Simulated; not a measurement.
## NH3 on Ti(0001), hcp start, 2x2 cell: work function, bands and core levels: cost of one run

DFT, PBE, plane-wave PAW, default files, scalar-relativistic. The cell holds 20 atoms.

Contents of input.yaml:

```yaml
crystal:
  lattice:
    - [5.88, 0.0, 0.0]
    - [2.94, 5.0922293743, 0.0]
    - [0.0, 0.0, 23.705]
  atoms:
    - { symbol: H, position: [0.495376011, 0.333333333, 0.683611053] }
    - { symbol: H, position: [0.174509163, 0.492399224, 0.683611053] }
    - { symbol: H, position: [0.333561619, 0.174267443, 0.683611053] }
    - { symbol: "N", position: [0.334384553, 0.333333333, 0.667580679] }
    - { symbol: Ti, position: [0.0, 0.0, 0.610630669] }
    - { symbol: Ti, position: [0.5, 0.0, 0.610630669] }
    - { symbol: Ti, position: [0.0, 0.5, 0.610630669] }
    - { symbol: Ti, position: [0.5, 0.5, 0.610630669] }
    - { symbol: Ti, position: [0.833333333, 0.333333333, 0.512550095] }
    - { symbol: Ti, position: [0.333333333, 0.333333333, 0.512550095] }
    - { symbol: Ti, position: [0.833333333, 0.833333333, 0.512550095] }
    - { symbol: Ti, position: [0.333333333, 0.833333333, 0.512550095] }
    - { symbol: Ti, position: [0.0, 0.0, 0.414469521] }
    - { symbol: Ti, position: [0.5, 0.0, 0.414469521] }
    - { symbol: Ti, position: [0.0, 0.5, 0.414469521] }
    - { symbol: Ti, position: [0.5, 0.5, 0.414469521] }
    - { symbol: Ti, position: [0.833333333, 0.333333333, 0.316388947] }
    - { symbol: Ti, position: [0.333333333, 0.333333333, 0.316388947] }
    - { symbol: Ti, position: [0.833333333, 0.833333333, 0.316388947] }
    - { symbol: Ti, position: [0.333333333, 0.833333333, 0.316388947] }
kpoints:
  mp_grid: { grid: [6, 6, 1] }
scf:
  occupations: { method: fermi_dirac, width: 0.05 }
  n_extra_bands: 16
hamiltonian:
  xc: pbe
  pseudopotentials: { kind: paw }
output:
  forces: true
  write_potential: true
  volumetric_format: []
efield:
  axis: 3
  dipole_correction: true
relax:
  f_tol: 0.03
  max_steps: 45
  constraints: [{ sites: [12, 13, 14, 15, 16, 17, 18, 19] }]
```

Command:

```sh
$ dft run input.yaml --threads 8 --pin off --max-ram 20480MiB --backend cpu --events-out ev --progress --plain --runs-dir out
```

The cutoff in use is 420 eV. For reference, a run of the same kind (4 atoms, 37 k-points, 36 bands and 3,169 plane waves; 29 SCF cycles) took 11 s and 0.69 GiB on the same hardware.

**Question.** How long does this run take on 8 threads of Arm Neoverse V2, shared host, and how much memory does it need?

A cutoff of 420 eV is a sphere of radius 10.5 Å⁻¹, so a cell of 710 Å³ holds about V·G³/6π² = 13,871 plane waves. At two electrons a band, the 200 electrons need 100 bands, and 16 more are carried. Symmetry cuts the 6×6×1 mesh from 36 to 20 points. The run has 20 k-points, 116 bands and 13,819 plane waves. Taking the work of a cycle as k-points × spins × bands × plane waves, that is 7.6 times the reference, or 82 s at the reference's 29 cycles. The run needed 126 SCF cycles over 20 ionic steps, which makes it about 5.9 min. One copy of the wavefunctions takes 0.48 GiB at 16 bytes a coefficient, against 0.063 GiB in the reference; grids, projectors and work arrays come on top. Measured: about 6.5 min, with a peak of 3.5 GiB. The estimate holds within 25 %.

[Logs are printed without paths, hosts, clocks, repeated set-up lines and the standing remarks that a program may print on its own settings, such as how far it seeks lower states.]

[Hosts, paths, dates, database ids (printed as entryN), source tags and the programs' standing remarks are cut or masked in the printed files.]

[Maps of the electrostatic potential energy from the program leave out the sawtooth potential of an applied field or a dipole correction, so their vacuum need not be flat; work functions include it.]
